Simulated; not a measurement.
# A CaO/NaF heterostructure: alignment and tunnelling

Wanted: offsets, T(E) and decay with thickness for CaO/NaF. The lead is CaO rock salt(001) and the layer set into it NaF rock salt(001), on a common net of side 3.323 Å (-2.7 % and +0.0 % against typed lattice constants near PBE's). Layer spacings come from each crystal relaxed along the normal on that net, and the joins take the mean spacing. The first steps treat the bulk crystals alone.

Method: PBE DFT, plane waves, PAW files, in the first sound run; inputs show where later runs differ.

## 1. The structure

Symmetry: Fm-3m, No. 225, cubic system. Conventional cell: a = 4.700 Å, b = 4.700 Å, c = 4.700 Å, α = 90.00°, β = 90.00°, γ = 90.00°. Nearest to F lie 6 Na at 2.35 Å. Nearest to Na lie 6 F at 2.35 Å. Farther neighbours and most contacts between anions are not listed.

Structure file:

```cif
data_structure
_symmetry_space_group_name_H-M 'P 1'
_symmetry_Int_Tables_number 1
_cell_length_a 3.3230
_cell_length_b 3.3230
_cell_length_c 4.7004
_cell_angle_alpha 90.000
_cell_angle_beta 90.000
_cell_angle_gamma 90.000
_cell_volume 51.90
loop_
_atom_site_label
_atom_site_type_symbol
_atom_site_fract_x
_atom_site_fract_y
_atom_site_fract_z
_atom_site_occupancy
F1 F 0.00000 0.00000 0.00000 1
Na2 Na 0.50000 0.50000 0.00000 1
F3 F 0.50000 0.50000 0.50000 1
Na4 Na 0.00000 0.00000 0.50000 1
```

## 2. Relaxing along the normal, strain -0.0001, crystal NaF rock salt(001)

The crystal is held to the common net and relaxed along the normal.

Contents of input.yaml:

```yaml
crystal:
  lattice:
    - [3.323, 0.0, 0.0]
    - [0.0, 3.323, 0.0]
    - [0.0, 0.0, 4.7003978326]
  atoms:
    - { symbol: F, position: [0.0, 0.0, 0.0] }
    - { symbol: Na, position: [0.5, 0.5, 0.0] }
    - { symbol: F, position: [0.5, 0.5, 0.5] }
    - { symbol: Na, position: [0.0, 0.0, 0.5] }
kpoints:
  mp_grid: { grid: [8, 8, 6] }
scf:
  occupations: { method: fixed }
  max_iter: 120
hamiltonian:
  xc: pbe
output: {}
relax:
  f_tol: 0.01
  max_steps: 40
  cell: { fix: [a, b, angles] }
```

Started as:

```console
$ dft run input.yaml --threads 4 --pin off --max-ram 10240MiB --backend cpu --events-out ev --progress --plain --runs-dir out
```

Numbers of over 12 decimals in the logs are rounded to 6 here.

Log:

```text
Engine: dft, x86_64-unknown-linux-gnu
Pseudopotentials: kind: paw
Pseudopotential: F, paw, valence charge 7, recommended cutoff 420 eV (normal), F.paw
Pseudopotential: Na, paw, valence charge 9, recommended cutoff 420 eV (normal), Na.paw
Functional definition: PBE
  parameter kappa = 0.804
  parameter beta = 0.066725
  exchange = pbe_x(kappa = kappa, mu = beta*pi^2/3)
  correlation = pbe_c(beta = beta)
Crystal: 4 atoms, lattice volume = 51.903 Å³
Basis set: ecut = 420 eV, 1023 PW (Γ), exchange–correlation on 48×48×64 points (8 copies of the dense FFT grid, shifted against one another)
Bands: 20, of which v1, the nominal top of the filled ones, is band 16 counted from 1 (15 counted from 0)
Symmetry: 32 space group operations
Space group: I4/mmm (ITA 139), of the structure as read, at distance tolerance 3.7e-5 Å
k-points: 60 of 384
Non-local potential: F, projectors of the file, l = 0: 2, l = 1: 2, l = 2: 1
Non-local potential: Na, projectors of the file, l = 0: 3, l = 1: 2, l = 2: 1
PAW form: soft (Blöchl's): semilocal exchange-correlation on the pseudo side does not see the compensation charge
PAW one-centre angular grid: F, 110 points (default); XC on 64 Gauss nodes
PAW one-centre angular grid: Na, 110 points (default); XC on 64 Gauss nodes
Initial density: superposition of atomic densities (neutral atoms: chi_scale 0, normalization atom), corrected by the library's trained network
Initial wavefunctions: pseudopotential atomic-orbital guess
Functional: x = pbe(κ = 0.804, μ = 0.219515), c = pbe(β = 0.066725)
SCF iter   1: F=—  HF=-4594.863252 eV  |F-HF|=—  |Δ(HF+E_count)|=         —  Δρ=5.15e-4  dr2=4.79e-5  ethr=1.77e-3  ⟨swp⟩=4.4  Hψ=4686  notcnv=0  defer=105
preconditioner: auto → none  [insulator: Δε(μ)=6.088 eV  Ē_g=23.066 eV  n_scr=14 (ndim 8)  ℏωp=27.3 eV  f_vac=0.128  ε∞_Penn≈2.4]
SCF iter   2: F=—  HF=-4594.862318 eV  |F-HF|=—  |Δ(HF+E_count)|=   9.35e-4  Δρ=2.90e-4  dr2=2.21e-5  ethr=1.50e-7  ⟨swp⟩=2.1  Hψ=2768  notcnv=0  defer=118
SCF iter   3: F=—  HF=-4594.862354 eV  |F-HF|=—  |Δ(HF+E_count)|=   3.66e-5  Δρ=1.33e-4  dr2=2.30e-6  ethr=6.92e-8  ⟨swp⟩=2.0  Hψ=1589  notcnv=0  defer=118
SCF iter   4: F=—  HF=-4594.862382 eV  |F-HF|=—  |Δ(HF+E_count)|=   2.73e-5  Δρ=4.36e-5  dr2=4.80e-7  ethr=7.18e-9  ⟨swp⟩=2.0  Hψ=2160  notcnv=0  defer=119
iter 5 did not close the SCF: its close was put off for the readings that it lacked (scf_convergence_deferred on its scf_iter line)
SCF iter   5: F=-4594.862385 eV  HF=-4594.862385 eV  |F-HF|=1.51e-8  |Δ(HF+E_count)|=   2.98e-6  Δρ=9.96e-6  dr2=1.99e-8  ethr=1.50e-9  ⟨swp⟩=2.1  Hψ=2014  notcnv=0  defer=120
SCF iter   6: F=-4594.862385 eV  HF=-4594.862385 eV  |F-HF|=5.91e-11  |Δ(HF+E_count)|=   1.09e-9  Δρ=1.98e-6  dr2=6.93e-10  ethr=6.21e-11  ⟨swp⟩=2.0  Hψ=3599  notcnv=0
SCF 1 converged in 6 iterations: F = -4594.862385 eV  dr2 = 6.93e-10
  greatest PAW one-centre occupation: 0.999 electrons in one spin orbital (limit 2), on the Na atom at site 3 (counted from 0), in its partial waves of l = 0
relax step   1: F+E_penalty+E_count = -4594.86238468 eV  Δ(F+E_penalty+E_count) = +0.000e0 eV  max|allowed force component| = 3.579e-29 eV/Å  Δτ_max = 0.0000 Å  P = +0.042 GPa  Ω = 51.903 Å³  fix = [a, b, alpha, beta, gamma]  reactions: a +0.047, b +0.047 GPa  (6 SCF iters, dr2 threshold 1.00e-7 eV, accepted)
Initial density: handed on by an earlier stage of this run
Initial wavefunctions: pseudopotential atomic-orbital guess (no wavefunctions were taken with the density)
iter 1 solved again at ethr=2.05e-8 eV; its pass at ethr=3.10e-3 eV (dr2=6.56e-6 eV) is discarded
SCF iter   1: F=—  HF=-4594.862659 eV  |F-HF|=—  |Δ(HF+E_count)|=         —  Δρ=3.81e-5  dr2=2.73e-7  ethr=2.05e-8  ⟨swp⟩=3.0  Hψ=8007  notcnv=0  defer=116
preconditioner: auto → none  [insulator: Δε(μ)=6.092 eV  Ē_g=23.066 eV  n_scr=14 (ndim 8)  ℏωp=27.3 eV  f_vac=0.133  ε∞_Penn≈2.4]
SCF iter   2: F=—  HF=-4594.862385 eV  |F-HF|=—  |Δ(HF+E_count)|=   2.74e-4  Δρ=3.52e-5  dr2=3.61e-7  ethr=8.53e-10  ⟨swp⟩=3.0  Hψ=2440  notcnv=0  defer=60
SCF iter   3: F=—  HF=-4594.862385 eV  |F-HF|=—  |Δ(HF+E_count)|=   6.87e-8  Δρ=1.41e-5  dr2=4.03e-8  ethr=8.53e-10  ⟨swp⟩=2.0  Hψ=1525  notcnv=0  defer=60
SCF iter   4: F=—  HF=-4594.862385 eV  |F-HF|=—  |Δ(HF+E_count)|=   1.45e-8  Δρ=9.79e-6  dr2=1.85e-8  ethr=1.26e-10  ⟨swp⟩=1.0  Hψ=1200  notcnv=0  defer=60
SCF iter   5: F=—  HF=-4594.862385 eV  |F-HF|=—  |Δ(HF+E_count)|=   8.62e-9  Δρ=7.12e-6  dr2=9.51e-9  ethr=5.80e-11  ⟨swp⟩=1.0  Hψ=1200  notcnv=0  defer=60
SCF iter   6: F=—  HF=-4594.862385 eV  |F-HF|=—  |Δ(HF+E_count)|=   1.00e-8  Δρ=2.28e-6  dr2=9.84e-10  ethr=2.97e-11  ⟨swp⟩=2.9  Hψ=2089  notcnv=0  defer=61
SCF iter   7: F=—  HF=-4594.862385 eV  |F-HF|=—  |Δ(HF+E_count)|=  7.63e-10  Δρ=1.26e-6  dr2=2.99e-10  ethr=3.08e-12  ⟨swp⟩=2.0  Hψ=1792  notcnv=0  defer=61
SCF iter   8: F=—  HF=-4594.862385 eV  |F-HF|=—  |Δ(HF+E_count)|=  2.77e-10  Δρ=5.28e-7  dr2=5.25e-11  ethr=1.00e-12  ⟨swp⟩=2.4  Hψ=2011  notcnv=0  defer=61
SCF iter   9: F=-4594.862385 eV  HF=-4594.862385 eV  |F-HF|=2.73e-12  |Δ(HF+E_count)|=  5.18e-11  Δρ=1.77e-7  dr2=5.88e-12  ethr=1.00e-12  ⟨swp⟩=3.7  Hψ=3458  notcnv=0
SCF 2 converged in 9 iterations: F = -4594.862385 eV  dr2 = 5.88e-12
relax step   2: F+E_penalty+E_count = -4594.86238468 eV  Δ(F+E_penalty+E_count) = -4.184e-10 eV  max|allowed force component| = 6.365e-29 eV/Å  Δτ_max = 0.0000 Å  P = +0.042 GPa  Ω = 51.903 Å³  fix = [a, b, alpha, beta, gamma]  reactions: a +0.047, b +0.047 GPa  stress off target by 3.34e-2 GPa on what of the cell is left free  SCF on the basis re-selected at this cell (its energy is not comparable with the rows above)  (9 SCF iters)
basis re-selected at this cell: Δ(F+E_penalty+E_count) = -4.184e-10 eV, ΔP = -0.000 GPa vs the last step (what re-selecting the basis moved, of the pressure what is left beyond the Pulay correction that the steps carried, after the strain that the cell walked since its last selection, with what the two solves' SCF thresholds leave and, on support functions, any second-order correction that the steps lacked; it is no  [...]
SCF converged after 9 iterations
Free energy (F): -4594.862385 eV
Harris-Foulkes:  -4594.862385 eV  (|F-HF|=2.73e-12)
Internal energy: -4594.862385 eV  (E = F + TS)
E sigma→0 (E₀):  -4594.862385 eV
Fermi energy:    0.714147 eV
--- Per-component energies (eV) ---
  E_band       = -478.058995
  E_kinetic    = 657.604426
  E_local      = -3437.371407  (includes V_loc(G=0)·N_el)
  E_nonlocal   = 377.185799
  E_hartree    = 1221.939447
  E_xc         = -240.161245
  E_vxc        = -308.032936  (∫ρ·V_xc dr)
  E_paw        = -927.177142  (= ΣΔE_a)
  E_vpaw       = -211.327954  (= ΣTr[D̂ρ^β])
  E_aug_tail   = 0.004210  (compensation charges beyond the density's cutoff)
  E_ewald      = -2246.886473
  E_smearing   = -0.000000  (= −TS)
  E_closure    = 0.000000  (closes the sum)
  Σ components = -4594.862385   (vs F -4594.862385, Δ=0.00e0)
--- Forces (eV/Å), atoms counted from 1 ---
  atom   1  F     -0.00000000    -0.00000000     0.00000000
  atom   2  Na    -0.00000000    -0.00000000     0.00000000
  atom   3  F     -0.00000000    -0.00000000     0.00000000
  atom   4  Na    -0.00000000    -0.00000000    -0.00000000
  max |Σ_I F_I| component: 5.42e-28 eV/Å
--- Stress (GPa, compression-positive) ---
        0.046707       0.000000      -0.000000
        0.000000       0.046707       0.000000
       -0.000000       0.000000       0.033396
  P = ⅓ Tr σ = 0.0423 GPa (0.423 kbar)
--- Relaxed structure (1 steps of the walk, 1 accepted, 1 SCFs on fresh bases) ---
  F+E_penalty+E_count = -4594.86238468 eV   max|allowed force component| = 6.365e-29 eV/Å   (the final SCF, on the basis selected at the relaxed cell)
  cell:  # Å, volume = 51.9033 Å³
    - [3.323, 0.0, 0.0]
    - [0.0, 3.323, 0.0]
    - [0.0, 0.0, 4.7003978326]
  atoms:
    - { symbol: F, position: [0.0, 0.0, 0.0] }
    - { symbol: Na, position: [0.500000, 0.500000, 0.0] }
    - { symbol: F, position: [0.500000, 0.500000, 0.500000] }
    - { symbol: Na, position: [0.0, 0.0, 0.500000] }
```

Wall time 1.3 s (4 threads of Intel Xeon 6975P-C (Granite Rapids), shared host); peak memory 0.43 GiB.

Little changed from the start: no atom moved by 0.005 Å and no cell edge by 0.1 %.

Numbers from this step:

```yaml
free_energy: -4594.8624 eV
fermi_energy: 0.7141 eV
pressure: 0.04227 GPa
```

## 3. The bulk crystal and its band edges, strain -0.0001, crystal NaF rock salt(001)

The band edges of this cell are searched, off the mesh as well.

input.yaml, the sections that differ from step 2:

```yaml
kpoints:
  mp_grid: { grid: [8, 8, 6] }
  band_path: { path: [VBM, CBM], npoints: 24 }
output:
  eigenvalues: true
checkpoint:
  write: NaF.run
  compress: false
  write_wavefunctions: false
# crystal, scf, hamiltonian: as in step 2
# relax: removed
```

Log:

```text
[...]
Crystal: 4 atoms, lattice volume = 51.903 Å³
Basis set: ecut = 420 eV, 1023 PW (Γ)
Bands: 20, of which v1, the nominal top of the filled ones, is band 16 counted from 1 (15 counted from 0)
Symmetry: 32 space group operations
[...]
k-points: 60 of 384
[...]
SCF iter   1: F=—  HF=-4594.863278 eV  |F-HF|=—  |Δ(HF+E_count)|=         —  Δρ=5.17e-4  dr2=4.87e-5  ethr=1.77e-3  ⟨swp⟩=4.4  Hψ=4687  notcnv=0  defer=106
[...]
SCF iter   6: F=-4594.862681 eV  HF=-4594.862681 eV  |F-HF|=1.11e-10  |Δ(HF+E_count)|=   3.05e-9  Δρ=1.51e-6  dr2=3.92e-10  ethr=3.84e-11  ⟨swp⟩=4.1  Hψ=4842  notcnv=0
SCF 1 converged in 6 iterations: F = -4594.862681 eV  dr2 = 3.92e-10
[...]
NSCF: frozen V_eff on 40 k-points
[...]
SCF converged after 6 iterations
Free energy (F): -4594.862681 eV
[...]
Internal energy: -4594.862681 eV  (E = F + TS)
E sigma→0 (E₀):  -4594.862681 eV
Fermi energy:    0.713896 eV
[...]
--- Band table (eV; the first three rows and the last of 60) ---
  k-point 0: bands = [... 12 lower, 0.3305, 0.7130, 0.7139, 0.7139, 6.8059, 13.5211, 13.8873, 13.9248]
  k-point 1: bands = [... 12 lower, 0.3539, 0.5564, 0.6857, 0.6857, 7.1282, 12.0802, 14.0720, 15.4754]
  k-point 2: bands = [... 12 lower, 0.4194, 0.4194, 0.6107, 0.6107, 7.9807, 10.5593, 14.6245, 16.7969]
  k-point 59: bands = [... 12 lower, -0.1107, -0.1107, 0.1791, 0.1791, 13.6600, 13.6600, 13.6600, 13.6600]
```

Run time: 1.3 s. Hardware: 4 threads; peak memory 0.4 GiB; 4.1 s of CPU time.

In the SCF lines HF is the Harris–Foulkes energy and dr2 the Hartree energy of the density residual, in eV; the loop may stop once dr2 is under the threshold and the program's other checks hold. Hψ counts applications of the Hamiltonian.

This step gave:

```yaml
free_energy: -4594.8627 eV
fermi_energy: 0.7139 eV
gap_on_the_k_mesh: 6.092 eV
gap_on_path: 6.092 eV, by band count; negative where bands overlap
edge_places_on_path: 0, 0 1/A along the path
```

Levels at VBM (eV): -1.21, -0.38, -0.38, 0.00, 0.00, 0.00, 6.09.

The searched edges give 6.09 eV, as on the mesh.

## 4. Relaxing along the normal, strain -0.027, crystal CaO rock salt(001)

System of this step: CaO. It takes space group I4/mmm (No. 139, tetragonal). The conventional cell has a = 3.323 Å, b = 3.323 Å, c = 4.921 Å, α = 90.00°, β = 90.00°, γ = 90.00°. Nearest to O lie 6 Ca at 2.35 to 2.46 Å. Nearest to Ca lie 6 O at 2.35 to 2.46 Å. Farther neighbours and most contacts between anions are not listed.

The crystal is held to the common net and relaxed along the normal.

Contents of input.yaml:

```yaml
crystal:
  lattice:
    - [3.323, 0.0, 0.0]
    - [0.0, 3.323, 0.0]
    - [0.0, 0.0, 4.9213978326]
  atoms:
    - { symbol: O, position: [0.0, 0.0, 0.0] }
    - { symbol: Ca, position: [0.5, 0.5, 0.0] }
    - { symbol: O, position: [0.5, 0.5, 0.5] }
    - { symbol: Ca, position: [0.0, 0.0, 0.5] }
kpoints:
  mp_grid: { grid: [8, 8, 6] }
scf:
  occupations: { method: fixed }
  max_iter: 120
hamiltonian:
  xc: pbe
output: {}
relax:
  f_tol: 0.01
  max_steps: 40
  cell: { fix: [a, b, angles] }
```

Log:

```text
[...]
Crystal: 4 atoms, lattice volume = 54.344 Å³
Basis set: ecut = 420 eV, 1073 PW (Γ), exchange–correlation on 48×48×72 points (8 copies of the dense FFT grid, shifted against one another)
Bands: 20, of which v1, the nominal top of the filled ones, is band 16 counted from 1 (15 counted from 0)
Symmetry: 32 space group operations
[...]
k-points: 60 of 384
[...]
SCF iter   1: F=—  HF=-4775.379352 eV  |F-HF|=—  |Δ(HF+E_count)|=         —  Δρ=7.37e-4  dr2=1.37e-4  ethr=1.77e-3  ⟨swp⟩=4.0  Hψ=5464  notcnv=0  defer=78
[...]
SCF iter   7: F=-4775.379415 eV  HF=-4775.379415 eV  |F-HF|=1.44e-8  |Δ(HF+E_count)|=   2.83e-7  Δρ=5.22e-6  dr2=1.69e-8  ethr=3.13e-10  ⟨swp⟩=3.0  Hψ=4264  notcnv=0
SCF 1 converged in 7 iterations: F = -4775.379415 eV  dr2 = 1.69e-8
[...]
relax step   1: F+E_penalty+E_count = -4775.37941470 eV  Δ(F+E_penalty+E_count) = +0.000e0 eV  max|allowed force component| = 2.581e-29 eV/Å  Δτ_max = 0.0000 Å  P = +4.718 GPa  Ω = 54.344 Å³  fix = [a, b, alpha, beta, gamma]  reactions: a +7.261, b +7.261 GPa  (7 SCF iters, dr2 threshold 1.00e-7 eV, accepted)
Crystal: 4 atoms, lattice volume = 54.257 Å³
[...]
SCF iter   3: F=-4775.379761 eV  HF=-4775.379761 eV  |F-HF|=1.31e-8  |Δ(HF+E_count)|=   8.06e-8  Δρ=7.67e-6  dr2=1.40e-8  ethr=1.05e-9  ⟨swp⟩=2.3  Hψ=4713  notcnv=0
SCF 2 converged in 3 iterations: F = -4775.379761 eV  dr2 = 1.40e-8
relax step   2: F+E_penalty+E_count = -4775.37976118 eV  Δ(F+E_penalty+E_count) = -3.465e-4 eV  max|allowed force component| = 3.106e-29 eV/Å  Δτ_max = 0.0000 Å  P = +4.891 GPa  Ω = 54.257 Å³  energy of the carried Pulay correction = +2.287e-4 eV  fix = [a, b, alpha, beta, gamma]  reactions: a +7.369, b +7.369 GPa  (3 SCF iters, dr2 threshold 3.36e-7 eV, accepted)
Crystal: 4 atoms, lattice volume = 54.238 Å³
[...]
SCF iter   4: F=-4775.379814 eV  HF=-4775.379814 eV  |F-HF|=1.53e-9  |Δ(HF+E_count)|=   1.18e-8  Δρ=3.20e-6  dr2=3.27e-9  ethr=3.30e-11  ⟨swp⟩=2.5  Hψ=4221  notcnv=0
SCF 3 converged in 4 iterations: F = -4775.379814 eV  dr2 = 3.27e-9
relax step   3: F+E_penalty+E_count = -4775.37981437 eV  Δ(F+E_penalty+E_count) = -5.319e-5 eV  max|allowed force component| = 4.270e-29 eV/Å  Δτ_max = 0.0000 Å  P = +4.928 GPa  Ω = 54.238 Å³  energy of the carried Pulay correction = +2.781e-4 eV  fix = [a, b, alpha, beta, gamma]  reactions: a +7.392, b +7.392 GPa  (4 SCF iters, dr2 threshold 1.06e-8 eV, accepted)
[...]
SCF iter   1: F=—  HF=-4775.379543 eV  |F-HF|=—  |Δ(HF+E_count)|=         —  Δρ=1.69e-5  dr2=2.78e-8  ethr=1.11e-6  ⟨swp⟩=2.3  Hψ=8195  notcnv=0  defer=115
eigensolver tolerance schedule: the retry pair's looser diagonalisation over-reported the residual by 12805.68 of it (diagonalisation noise at an unbounded share of the residual, at the tolerance the schedule requests for it); recorded, not acted on — ethr = c·dr2/N_el stays at c = 1.0e-1
[...]
SCF iter   2: F=—  HF=-4775.379556 eV  |F-HF|=—  |Δ(HF+E_count)|=   1.37e-5  Δρ=9.30e-6  dr2=7.91e-9  ethr=8.68e-11  ⟨swp⟩=3.1  Hψ=2833  notcnv=0  defer=80
[...]
SCF iter   5: F=-4775.379556 eV  HF=-4775.379556 eV  |F-HF|=4.73e-11  |Δ(HF+E_count)|=  3.29e-10  Δρ=3.44e-7  dr2=1.26e-11  ethr=1.00e-12  ⟨swp⟩=3.1  Hψ=4857  notcnv=0
SCF 4 converged in 5 iterations: F = -4775.379556 eV  dr2 = 1.26e-11
relax step   4: F+E_penalty+E_count = -4775.37955640 eV  Δ(F+E_penalty+E_count) = +2.580e-4 eV  max|allowed force component| = 9.811e-30 eV/Å  Δτ_max = 0.0000 Å  P = +4.919 GPa  Ω = 54.238 Å³  fix = [a, b, alpha, beta, gamma]  reactions: a +7.386, b +7.386 GPa  stress off target by 1.67e-2 GPa on what of the cell is left free  SCF on the basis re-selected at this cell (its energy is not comparable with the rows above)  (5 SCF iters)
basis re-selected at this cell: Δ(F+E_penalty+E_count) = +2.580e-4 eV, ΔP = -0.009 GPa vs the last step (what re-selecting the basis moved, of the pressure what is left beyond the Pulay correction that the steps carried, after the strain that the cell walked since its last selection, with what the two solves' SCF thresholds leave and, on support functions, any second-order correction that the steps lacked; it is no m [...]
SCF converged after 5 iterations
Free energy (F): -4775.379556 eV
[...]
Internal energy: -4775.379556 eV  (E = F + TS)
E sigma→0 (E₀):  -4775.379556 eV
Fermi energy:    7.991745 eV
[...]
--- Stress (GPa, compression-positive) ---
        7.386267       0.000000      -0.000000
        0.000000       7.386267      -0.000000
       -0.000000      -0.000000      -0.016668
  P = ⅓ Tr σ = 4.9186 GPa (49.186 kbar)
--- Relaxed structure (3 steps of the walk, 3 accepted, 1 SCFs on fresh bases) ---
[...]
cell:  # Å, volume = 54.2377 Å³
    - [3.323, 0, 0]
    - [0, 3.323, 0]
    - [0, 0, 4.911803]
  atoms:
    - { symbol: O, position: [0, 0, 0] }
    - { symbol: Ca, position: [0.500000, 0.500000, 0] }
    - { symbol: O, position: [0.500000, 0.500000, 0.500000] }
    - { symbol: Ca, position: [0, 0, 0.500000] }
```

It took 2.5 s on 4 threads; peak memory 0.43 GiB.

Step by step:

| step | energy less that of the first step (eV) | largest force component (eV/Å) | pressure (GPa) | volume (Å³) |
| --- | --- | --- | --- | --- |
| 1 | 0.0000 | 0.0000 | 4.72 | 54.34 |
| 2 | -0.0003 | 0.0000 | 4.89 | 54.26 |
| 3 | -0.0004 | 0.0000 | 4.93 | 54.24 |
| 4* | -0.0001 | 0.0000 | 4.92 | 54.24 |

Relaxation steps marked * repeat the geometry before them on a plane-wave basis chosen anew for their cell, so energy and pressure can jump there.

Forces are held to the 32 operations that the run works with; a distortion that breaks them can't arise in this run.

| conventional cell, symmetrised | before | after | change |
| --- | --- | --- | --- |
| a (Å) | 3.323 | 3.323 | +0.0 % |
| b (Å) | 3.323 | 3.323 | +0.0 % |
| c (Å) | 4.921 | 4.912 | -0.2 % |
| volume (Å³/atom) | 13.59 | 13.56 | -0.2 % |

The relaxed structure:

```xyz
4
Lattice="3.3230 0.0000 0.0000 0.0000 3.3230 0.0000 0.0000 0.0000 4.9118" Properties=species:S:1:pos:R:3 pbc="T T T"
O     0.0000    0.0000    0.0000
Ca    1.6615    1.6615    0.0000
O     1.6615    1.6615    2.4559
Ca    0.0000    0.0000    2.4559
```

This step gave:

- free energy: -4775.3796 eV
- Fermi energy: 7.992 eV
- pressure: 4.919 GPa

[end of part 1 of 5]

[Logs are printed without paths, hosts, clocks, repeated set-up lines and the standing remarks that a program may print on its own settings, such as how far it seeks lower states.]

[Hosts, paths, dates, database ids (printed as entryN), source tags and the programs' standing remarks are cut or masked in the printed files.]
